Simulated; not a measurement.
# Graphene with a substitutional B in every 18 sites: bands and core levels, part 2 of 6

Aim: core-level components, unfolded bands and work function of graphene with a substitutional B in every 18 sites.

DFT, PBE, plane-wave PAW, default files, scalar-relativistic.

So far, work function, upper face (eV): step 2 (the plain sheet) 4.25.

### 3. Relaxation

System of this step: BC17. The cell holds 18 atoms: 17 C and 1 B. Its edges and angles: a = 7.401 Å, b = 7.401 Å, c = 14.045 Å, α = 90.0°, β = 90.0°, γ = 120.0°. It derives from C. How the cell was made: modified sheet; atom substituted; group: B. Vacuum lies along c.

The cut or typed positions aren't at rest, and spectra shift with geometry, so the relaxation comes first. A dipole correction cancels the field between unlike faces.

File input.yaml:

```yaml
crystal:
  lattice:
    - [7.401, 0.0, 0.0]
    - [-3.7005, 6.4094540134, 0.0]
    - [0.0, 0.0, 14.0448535788]
  atoms:
    - { symbol: C, position: [0.778039702, 0.890153876, 0.501596798] }
    - { symbol: B, position: [0.451443548, 0.222750629, 0.501289512], spin: 0.3 }
    - { symbol: C, position: [0.221390769, 0.110541112, 0.500600588], spin: 0.3 }
    - { symbol: C, position: [0.220084231, 0.443761734, 0.500472668] }
    - { symbol: C, position: [0.890426739, 0.114400623, 0.500328347] }
    - { symbol: C, position: [0.552497157, 0.445091408, 0.500278297], spin: 0.3 }
    - { symbol: C, position: [0.223505536, 0.777991954, 0.500245786] }
    - { symbol: C, position: [0.887695753, 0.779144645, 0.500152265] }
    - { symbol: C, position: [0.112257048, 0.216241217, 0.499976643], spin: 0.3 }
    - { symbol: C, position: [0.553394569, 0.775258673, 0.499558012] }
    - { symbol: C, position: [0.779485121, 0.221754627, 0.49955602], spin: 0.3 }
    - { symbol: C, position: [0.890582479, 0.447045992, 0.49931061] }
    - { symbol: C, position: [0.109430716, 0.554496224, 0.499299851] }
    - { symbol: C, position: [0.444216334, 0.890016782, 0.499275333], spin: 0.3 }
    - { symbol: C, position: [0.781548628, 0.556831262, 0.498990523], spin: 0.3 }
    - { symbol: C, position: [0.106745703, 0.888346099, 0.498606057], spin: 0.3 }
    - { symbol: C, position: [0.551018647, 0.113501268, 0.498505203], spin: 0.3 }
    - { symbol: C, position: [0.443092632, 0.553992131, 0.498403202], spin: 0.3 }
magnetization:
  spin_polarized: true
kpoints:
  mp_grid: { grid: [6, 6, 1] }
scf:
  occupations: { method: fermi_dirac, width: 0.03 }
  n_extra_bands: 14
hamiltonian:
  xc: pbe
  pseudopotentials: { kind: paw }
output:
  forces: true
  write_potential: true
  volumetric_format: []
efield:
  axis: 3
  dipole_correction: true
relax:
  f_tol: 0.03
  max_steps: 45
```

The run is started by

```
> dft run input.yaml --threads 8 --pin off --max-ram 12288MiB --backend cpu --events-out ev --progress --plain --runs-dir out
```

Numbers of over 12 decimals in the logs are rounded to 6 here.

The program printed:

```text
Warning: the band count 50 (scf.n_extra_bands) hosts the net moment |M| = 3.0000 μB (N_el = 71) but caps the reachable moment at 2·n_bands − N_el = 29.0000 μB, below the 55 bands that the automatic rule leaves for it — a moment growing past the seed, or the majority channel's smearing tail, pins there with fewer empty majority states than that count leaves; raise or omit scf.n_extra_bands unless the cap is intended
[...]
Crystal: 18 atoms, lattice volume = 666.237 Å³
Basis set: ecut = 420 eV, 13139 PW (Γ), exchange–correlation on 100×100×192 points (8 copies of the dense FFT grid, shifted against one another)
Bands: 50, of which v1, the nominal top of the filled ones, is band 36 counted from 1 (35 counted from 0)
Symmetry: 1 space group operations
k-points: 20 of 36 (time reversal used)
[...]
Starting moments: Σ|m| = 3 μB on 10 of 18 sites
[...]
SCF iter   1: F=—  HF=-4431.758192 eV  |F-HF|=—  |Δ(HF+E_count)|=         —  Δρ=3.78e-2 (↑3.11e-2 ↓3.78e-2)  dr2=3.03e1  dr2_m=3.29e-1  M=0.110 μB ∫|m|=0.390 μB  β_m=0.30  ethr=3.10e-3  p=-0.000 e·Å  D=-5.60e-9 V/Å  ΔV_dip=0.00 eV  dr2_dipole=8.64e-8  V_vac-E_F(+/−)=9.52/9.52 eV  ⟨swp⟩=15.7  Hψ=14407  notcnv=0  defer=39
efield: sawtooth ramp at fractional position 0.9500 (placed from the atoms, in the widest stretch of the axis that holds none; the zero of the levels goes with the place), width 0.1000; the density the first Hamiltonian is built on has a dipole p = -0.000 e·Å; the dipole correction subtracts the counter field D = -5.60e-9 V/Å, which shifts the + side's vacuum level by +0.00 eV against the − side's; the planar-averaged density in the ramp window peaks in size at 2.0e-7 e/Å³
[...]
spin=Collinear: Resta preconditioning applied to the charge; magnetization (m = ρ↑ − ρ↓) channel mixes plain (no charge-response kernel on spin).
SCF iter   2: F=—  HF=-4424.122984 eV  |F-HF|=—  |Δ(HF+E_count)|=    7.64e0  Δρ=2.42e-2 (↑2.00e-2 ↓2.42e-2)  dr2=1.12e1  dr2_m=1.68e-1  M=0.101 μB ∫|m|=0.311 μB  β_m=0.30  ethr=3.10e-3  p=-0.000 e·Å  D=-3.08e-5 V/Å  ΔV_dip=0.00 eV  dr2_dipole=1.42e-7  V_vac-E_F(+/−)=7.99/7.99 eV  ⟨swp⟩=3.0  Hψ=4136  notcnv=0  defer=372  κ⁻¹=1.0e0(r=1)
[...]
SCF iter   7: F=—  HF=-4419.774819 eV  |F-HF|=—  |Δ(HF+E_count)|=   5.55e-3  Δρ=1.09e-3 (↑1.07e-3 ↓1.09e-3)  dr2=7.25e-5  dr2_m=7.12e-3  M=0.030 μB ∫|m|=0.097 μB  β_m=0.32  ethr=5.42e-7  p=0.001 e·Å  D=3.07e-4 V/Å  ΔV_dip=-0.00 eV  dr2_dipole=9.96e-11  V_vac-E_F(+/−)=5.29/5.30 eV  ⟨swp⟩=2.3  Hψ=3198  notcnv=0  defer=315
[...]
spin-set hold released at iteration 7 (site moments contracting): the magnetisation degrees of freedom join the quasi-Newton model from the next iteration; the mixer history was flushed
SCF iter   8: F=—  HF=-4419.778057 eV  |F-HF|=—  |Δ(HF+E_count)|=   3.24e-3  Δρ=7.84e-4 (↑7.74e-4 ↓7.84e-4)  dr2=3.58e-5  dr2_m=3.69e-3  M=0.022 μB ∫|m|=0.077 μB  β_m=0.30  ethr=3.17e-8  p=0.001 e·Å  D=3.09e-4 V/Å  ΔV_dip=-0.00 eV  dr2_dipole=6.79e-12  V_vac-E_F(+/−)=5.29/5.29 eV  ⟨swp⟩=11.3  Hψ=18144  notcnv=0  κ⁻¹=1.0e0(r=1)
density mixer auto → broyden: no gap read (density of states about μ 0.33 of a free-electron gas's, 68 screened modes)
SCF iter   9: F=—  HF=-4419.781631 eV  |F-HF|=—  |Δ(HF+E_count)|=   3.57e-3  Δρ=1.15e-4 (↑1.15e-4 ↓1.13e-4)  dr2=1.30e-6  dr2_m=7.94e-5  M=0.000 μB ∫|m|=0.025 μB  β_m=0.52  ethr=3.17e-8  p=0.001 e·Å  D=3.10e-4 V/Å  ΔV_dip=-0.00 eV  dr2_dipole=2.58e-11  V_vac-E_F(+/−)=5.29/5.29 eV  ⟨swp⟩=12.0  Hψ=18989  notcnv=0  κ⁻¹=2.9e-4(r=2)
[...]
SCF iter  13: F=-4419.781751 eV  HF=-4419.781751 eV  |F-HF|=1.64e-7  |Δ(HF+E_count)|=   2.76e-7  Δρ=1.02e-6 (↑1.02e-6 ↓9.62e-7)  dr2=5.58e-9  dr2_m=3.82e-9  M=-0.000 μB ∫|m|=0.000 μB  ethr=3.52e-11  p=0.001 e·Å  D=3.09e-4 V/Å  ΔV_dip=-0.00 eV  dr2_dipole=5.08e-14  V_vac-E_F(+/−)=5.29/5.29 eV  ⟨swp⟩=9.1  Hψ=12770  notcnv=0
WARN: the starting moments were not kept: the SCF closed with an absolute magnetisation of 1.6e-4 μB, where they sum to 3 μB in size (10 sites). That is at most 0.1 of that sum. Measured as dr2_m measures the in/out step, that magnetisation stands 1.8e-9 eV from none, at or under the dr2_threshold of 2.3e-5 eV: it is no larger than a step whose dr2_m would equal this threshold. The system may hold no moment; this SCF [...]
SCF 1 converged in 13 iterations: F = -4419.781751 eV  dr2 = 5.58e-9
[...]
relax step   1: F+E_penalty+E_count = -4419.78175094 eV  Δ(F+E_penalty+E_count) = +0.000e0 eV  max|allowed force component| = 8.225e0 eV/Å  Δτ_max = 0.0000 Å  (13 SCF iters, dr2 threshold 2.25e-5 eV, accepted)
[...]
Starting moments: Σ|m| = 3 μB on 10 of 18 sites; this step starts from the density that it was given
[...]
iter 1 solved again at ethr=2.87e-4 eV; its pass at ethr=3.10e-3 eV (dr2=2.04e-1 eV) is discarded
SCF iter   1: F=—  HF=-4420.558013 eV  |F-HF|=—  |Δ(HF+E_count)|=         —  Δρ=2.85e-3 (↑2.56e-3 ↓2.85e-3)  dr2=2.01e-1  dr2_m=4.70e-4  M=-0.001 μB ∫|m|=0.016 μB  β_m=0.30  ethr=2.87e-4  p=0.001 e·Å  D=3.09e-4 V/Å  ΔV_dip=-0.00 eV  dr2_dipole=1.38e-7  V_vac-E_F(+/−)=5.20/5.20 eV  ⟨swp⟩=1.8  Hψ=7709  notcnv=0  defer=325
efield: sawtooth ramp at fractional position 0.9500 (handed on by an earlier solve), width 0.1000; the density the first Hamiltonian is built on has a dipole p = 0.001 e·Å; the dipole correction subtracts the counter field D = 3.09e-4 V/Å, which shifts the + side's vacuum level by -0.00 eV against the − side's; the planar-averaged density in the ramp window peaks in size at 1.0e-7 e/Å³
[...]
SCF iter   2: F=—  HF=-4420.507425 eV  |F-HF|=—  |Δ(HF+E_count)|=   5.06e-2  Δρ=1.64e-3 (↑1.44e-3 ↓1.64e-3)  dr2=3.97e-2  dr2_m=2.59e-4  M=-0.002 μB ∫|m|=0.013 μB  β_m=0.30  ethr=2.83e-4  p=0.001 e·Å  D=2.53e-4 V/Å  ΔV_dip=-0.00 eV  dr2_dipole=1.30e-7  V_vac-E_F(+/−)=5.20/5.21 eV  ⟨swp⟩=2.1  Hψ=2427  notcnv=0  defer=324  κ⁻¹=1.0e0(r=1)
density mixer auto → broyden: gapped, with many states about μ (density of states about μ 0.33 of a free-electron gas's, 68 screened modes)
SCF iter   3: F=—  HF=-4420.496511 eV  |F-HF|=—  |Δ(HF+E_count)|=   1.09e-2  Δρ=7.41e-4 (↑6.60e-4 ↓7.41e-4)  dr2=5.44e-3  dr2_m=9.59e-5  M=-0.001 μB ∫|m|=0.008 μB  β_m=0.70  ethr=5.59e-5  p=0.001 e·Å  D=1.69e-4 V/Å  ΔV_dip=-0.00 eV  dr2_dipole=5.13e-8  V_vac-E_F(+/−)=5.21/5.21 eV  ⟨swp⟩=2.1  Hψ=2779  notcnv=0  defer=326  κ⁻¹=4.5e-2(r=2)
[...]
SCF iter   8: F=-4420.495675 eV  HF=-4420.495675 eV  |F-HF|=5.80e-8  |Δ(HF+E_count)|=   3.31e-7  Δρ=3.41e-6 (↑3.41e-6 ↓3.03e-6)  dr2=5.33e-8  dr2_m=4.35e-8  M=0.000 μB ∫|m|=0.000 μB  ethr=8.67e-10  p=0.000 e·Å  D=3.77e-5 V/Å  ΔV_dip=-0.00 eV  dr2_dipole=1.60e-12  V_vac-E_F(+/−)=5.21/5.21 eV  ⟨swp⟩=7.0  Hψ=13632  notcnv=0
the starting moments were not kept: the SCF closed with an absolute magnetisation of 1.8e-4 μB, where they sum to 3 μB in size (10 sites). That is at most 0.1 of that sum. Measured as dr2_m measures the in/out step, that magnetisation stands 1.9e-9 eV from none, at or under the dr2_threshold of 1.0e-4 eV: it is no larger than a step whose dr2_m would equal this threshold.
SCF 2 converged in 8 iterations: F = -4420.495675 eV  dr2 = 5.33e-8
[...]
relax step   2: F+E_penalty+E_count = -4420.49567485 eV  Δ(F+E_penalty+E_count) = -7.139e-1 eV  max|allowed force component| = 3.016e0 eV/Å  Δτ_max = 0.0638 Å  (8 SCF iters, dr2 threshold 1.00e-4 eV, accepted)
SCF iter   1: F=—  HF=-4420.666889 eV  |F-HF|=—  |Δ(HF+E_count)|=         —  Δρ=1.78e-3 (↑1.58e-3 ↓1.78e-3)  dr2=7.31e-2  dr2_m=1.64e-4  M=-0.000 μB ∫|m|=0.009 μB  β_m=0.30  ethr=1.04e-3  p=0.000 e·Å  D=3.77e-5 V/Å  ΔV_dip=-0.00 eV  dr2_dipole=1.59e-6  V_vac-E_F(+/−)=5.18/5.18 eV  ⟨swp⟩=4.4  Hψ=5060  notcnv=0  defer=331
[...]
SCF iter   5: F=-4420.643050 eV  HF=-4420.643050 eV  |F-HF|=1.98e-7  |Δ(HF+E_count)|=   5.16e-6  Δρ=3.76e-5 (↑3.76e-5 ↓3.70e-5)  dr2=1.60e-5  dr2_m=2.85e-8  M=-0.000 μB ∫|m|=0.000 μB  ethr=1.41e-7  p=-0.000 e·Å  D=-8.67e-6 V/Å  ΔV_dip=0.00 eV  dr2_dipole=9.96e-10  V_vac-E_F(+/−)=5.18/5.18 eV  ⟨swp⟩=9.4  Hψ=16372  notcnv=0
[...]
SCF 3 converged in 5 iterations: F = -4420.643050 eV  dr2 = 1.60e-5
[...]
relax step   3: F+E_penalty+E_count = -4420.64304960 eV  Δ(F+E_penalty+E_count) = -1.474e-1 eV  max|allowed force component| = 9.412e-2 eV/Å  Δτ_max = 0.0348 Å  (5 SCF iters, dr2 threshold 1.00e-4 eV, accepted)
SCF iter   1: F=—  HF=-4420.643829 eV  |F-HF|=—  |Δ(HF+E_count)|=         —  Δρ=2.13e-4 (↑1.98e-4 ↓2.13e-4)  dr2=6.49e-4  dr2_m=2.62e-6  M=-0.000 μB ∫|m|=0.002 μB  β_m=0.47  ethr=2.21e-5  p=-0.000 e·Å  D=-8.67e-6 V/Å  ΔV_dip=0.00 eV  dr2_dipole=8.29e-9  V_vac-E_F(+/−)=5.18/5.18 eV  ⟨swp⟩=4.8  Hψ=4961  notcnv=0  defer=336
[...]
SCF iter   7: F=-4420.643654 eV  HF=-4420.643654 eV  |F-HF|=1.17e-9  |Δ(HF+E_count)|=   3.28e-9  Δρ=4.50e-7 (↑4.44e-7 ↓4.50e-7)  dr2=2.59e-9  dr2_m=1.96e-11  M=-0.000 μB ∫|m|=0.000 μB  ethr=1.63e-11  p=-0.000 e·Å  D=-6.27e-7 V/Å  ΔV_dip=0.00 eV  dr2_dipole=3.21e-13  V_vac-E_F(+/−)=5.18/5.18 eV  ⟨swp⟩=5.0  Hψ=10836  notcnv=0
[...]
SCF 4 converged in 7 iterations: F = -4420.643654 eV  dr2 = 2.59e-9
[...]
relax step   4: F+E_penalty+E_count = -4420.64365431 eV  Δ(F+E_penalty+E_count) = -6.047e-4 eV  max|allowed force component| = 6.454e-3 eV/Å  Δτ_max = 0.0041 Å  (7 SCF iters, accepted)
NSCF: frozen V_eff on 20 k-points
the search or the solves at the SCF's close seem to have found levels that the self-consistency loop had missed (the run counts 2). By its estimate they hold under 1e-12 electrons; where the run keeps them, the occupations were computed again with them
WARN: The input density's exchange-correlation potential varies sharply where the density is thin. Do not read a vacuum level from v_tot or v_xc, or from such a field of the output density. On a cell that repeats whose density bears no net charge and no dipole along the vacuum's axis use v_es (v_loc + v_h of the components); under efield.dipole_correction with no amplitude use v_es + v_field, which holds any external [...]
SCF converged after 7 iterations
Stability not checked: this state was not tested for a lower state beside it, because the mixer in use, unlike msr1, does not test its closes by its own steps (another_mixer; see scf.mixing.algorithm and scf.lower_state_search)
Magnetization: -0.0000 μB (35.5000 up, 35.5000 down)
Absolute magnetization: 0.0000 μB (∫|ρ↑−ρ↓|, with the PAW one-centre terms)
[...]
Per-site moments (μB) at R_I (Å): [(3.078553224821874e-7, 0.587245), (1.5983592107171183e-7, 0.609104), (-2.6128347404283517e-7, 0.579463), (1.575231587068369e-7, 0.587487), (-1.645206971884343e-7, 0.581860), (-1.3399964826864833e-7, 0.579484), (-6.590194443445511e-8, 0.587473), (-1.933461883365103e-7, 0.581854), (7.132581393035954e-8, 0.579463), (-2.3946563897889964e-7, 0.581854), (-3.210890307586484e-8, 0.579498), (-3.082539634322738e-8, 0.587470), (-1.1914476167221345e-7, 0.587470), (1.1830320554081884e-8, 0.579492), (6.373774960994893e-8, 0.579502), (2.1070769304923277e-7, 0.579482), (3.748907003362153e-8, 0.579492), (-3.614762684166355e-8, 0.579484)]
Free energy (F): -4420.643654 eV
[...]
Internal energy: -4420.635185 eV  (E = F + TS)
E sigma→0 (E₀):  -4420.639420 eV
Entropy (-TS):   -0.008469 eV (-0.471 meV/atom)
Fermi energy:    -2.517879 eV
Dipole field:    D = -0.000000 V/Å  (p = -0.000001 e·Å, saw-weighted, corrected)
Work function:   Φ+ = 5.1780 eV   Φ− = 5.1780 eV
Levels:          The Fermi level and band energies are counted from a zero that moves with the ramp; work functions are not
[...]
--- Forces (eV/Å), atoms counted from 1 ---
  atom   1  C     -0.00062369    -0.00156730     0.00209257
  atom   2  B     -0.00084954    -0.00324945    -0.00159746
  atom   3  C     -0.00041531     0.00079255    -0.00068054
  atom   4  C      0.00053615    -0.00221013     0.00186135
  atom   5  C     -0.00238425    -0.00338332    -0.00283485
  atom   6  C      0.00311039    -0.00007023    -0.00080634
  atom   7  C     -0.00486141     0.00315078     0.00147168
  atom   8  C     -0.00110067    -0.00196144     0.00170056
  atom   9  C     -0.00352548     0.00645398    -0.00114985
  atom  10  C      0.00201049     0.00438333    -0.00315836
  atom  11  C     -0.00207513    -0.00240023     0.00132697
  atom  12  C      0.00161475    -0.00078556     0.00042774
  atom  13  C      0.00240507     0.00116157     0.00179207
  atom  14  C      0.00067648     0.00019641    -0.00008203
  atom  15  C     -0.00188180    -0.00249992     0.00015478
  atom  16  C      0.00437815     0.00204010    -0.00148860
  atom  17  C     -0.00032582     0.00157211     0.00227509
  atom  18  C      0.00331129    -0.00162670    -0.00130785
  max |Σ_I F_I| component: 3.45e-6 eV/Å
--- Band table (eV; the first three rows and the last of 40) ---
  k-point 0 ↑: bands = [... 32 lower, -3.8495, -3.8491, -1.5960, -1.4565, -1.4564, -0.7620, 1.6575, 2.5930, ... 10 higher]
  k-point 1 ↑: bands = [... 32 lower, -4.1231, -3.9802, -2.4442, -2.0303, -0.6344, -0.2114, 1.7564, 2.0113, ... 10 higher]
  k-point 2 ↑: bands = [... 32 lower, -4.2861, -4.0506, -3.3496, -2.7580, 0.2098, 0.4799, 0.8818, 1.8806, ... 10 higher]
  k-point 19 ↓: bands = [... 32 lower, -4.2702, -4.1425, -3.9920, -3.0188, 0.2643, 0.8849, 1.0596, 1.2162, ... 10 higher]
--- Relaxed structure (4 steps of the walk, 4 accepted, 0 SCFs on fresh bases) ---
  F+E_penalty+E_count = -4420.64365431 eV   max|allowed force component| = 6.454e-3 eV/Å
  atoms:
    - { symbol: C, position: [0.777604, 0.888975, 0.499802] }
    - { symbol: B, position: [0.444291, 0.222312, 0.499833] }
    - { symbol: C, position: [0.213904, 0.107087, 0.499847] }
    - { symbol: C, position: [0.222025, 0.444514, 0.499804] }
    - { symbol: C, position: [0.888681, 0.111090, 0.499814] }
    - { symbol: C, position: [0.559449, 0.452692, 0.499834] }
    - { symbol: C, position: [0.222039, 0.777811, 0.499778] }
    - { symbol: C, position: [0.888663, 0.777921, 0.499785] }
    - { symbol: C, position: [0.108757, 0.221052, 0.499834] }
    - { symbol: C, position: [0.555478, 0.777900, 0.499822] }
    - { symbol: C, position: [0.778596, 0.221093, 0.499773] }
    - { symbol: C, position: [0.888719, 0.444536, 0.499768] }
    - { symbol: C, position: [0.110917, 0.555611, 0.499767] }
    - { symbol: C, position: [0.445484, 0.887985, 0.499789] }
    - { symbol: C, position: [0.778575, 0.557840, 0.499788] }
    - { symbol: C, position: [0.108737, 0.887969, 0.499805] }
    - { symbol: C, position: [0.559473, 0.107106, 0.499769] }
    - { symbol: C, position: [0.445465, 0.557826, 0.499834] }
```

Elapsed: 88 s, on 8 threads of Arm Neoverse V2, shared host; peak memory 2.1 GiB; 11 min of CPU time.

Relaxation path:

```csv
step,energy less that of the first step (eV),largest force component (eV/Å)
1,0.0000,8.2247
2,-0.7139,3.0156
3,-0.8613,0.0941
4,-0.8619,0.0065
```

The atoms that moved most (Å):

```csv
atom,dx,dy,dz,length
C17,0.086,-0.041,0.018,0.097
B2,-0.051,-0.003,-0.020,0.055
C6,0.023,0.049,-0.006,0.054
C9,-0.044,0.031,-0.002,0.054
C3,-0.043,-0.022,-0.011,0.049
C18,0.003,0.025,0.020,0.032
C15,-0.026,0.006,0.011,0.029
C1,0.001,-0.008,-0.025,0.026
```

The relaxed structure:

```cif
data_structure
_symmetry_space_group_name_H-M 'P 1'
_symmetry_Int_Tables_number 1
_cell_length_a 7.4010
_cell_length_b 7.4010
_cell_length_c 14.0449
_cell_angle_alpha 90.000
_cell_angle_beta 90.000
_cell_angle_gamma 120.000
_cell_volume 666.24
loop_
_atom_site_label
_atom_site_type_symbol
_atom_site_fract_x
_atom_site_fract_y
_atom_site_fract_z
_atom_site_occupancy
C1 C 0.77760 0.88897 0.49980 1
B2 B 0.44429 0.22231 0.49983 1
C3 C 0.21390 0.10709 0.49985 1
C4 C 0.22202 0.44451 0.49980 1
C5 C 0.88868 0.11109 0.49981 1
C6 C 0.55945 0.45269 0.49983 1
C7 C 0.22204 0.77781 0.49978 1
C8 C 0.88866 0.77792 0.49978 1
C9 C 0.10876 0.22105 0.49983 1
C10 C 0.55548 0.77790 0.49982 1
C11 C 0.77860 0.22109 0.49977 1
C12 C 0.88872 0.44454 0.49977 1
C13 C 0.11092 0.55561 0.49977 1
C14 C 0.44548 0.88799 0.49979 1
C15 C 0.77857 0.55784 0.49979 1
C16 C 0.10874 0.88797 0.49981 1
C17 C 0.55947 0.10711 0.49977 1
C18 C 0.44547 0.55783 0.49983 1
```

Numbers from this step:

| Item | Value |
| --- | --- |
| free energy | -4420.6437 eV |
| energy at zero smearing | -4420.6394 eV |
| smearing term TS | 0.008469 eV |
| Fermi energy | -2.518 eV |
| symmetry operations | 1 |
| work function, upper face | 5.178 eV |
| work function, lower face | 5.178 eV |

The relaxation ends 48 meV an atom lower, with a largest force component of 0.0065 eV/Å. No moment survives the cycle: this start ends non-magnetic.

[end of part 2 of 6]

[Logs are printed without paths, hosts, clocks, repeated set-up lines and the standing remarks that a program may print on its own settings, such as how far it seeks lower states.]

[Hosts, paths, dates, database ids (printed as entryN), source tags and the programs' standing remarks are cut or masked in the printed files.]

[Maps of the electrostatic potential energy from the program leave out the sawtooth potential of an applied field or a dipole correction, so their vacuum need not be flat; work functions include it.]
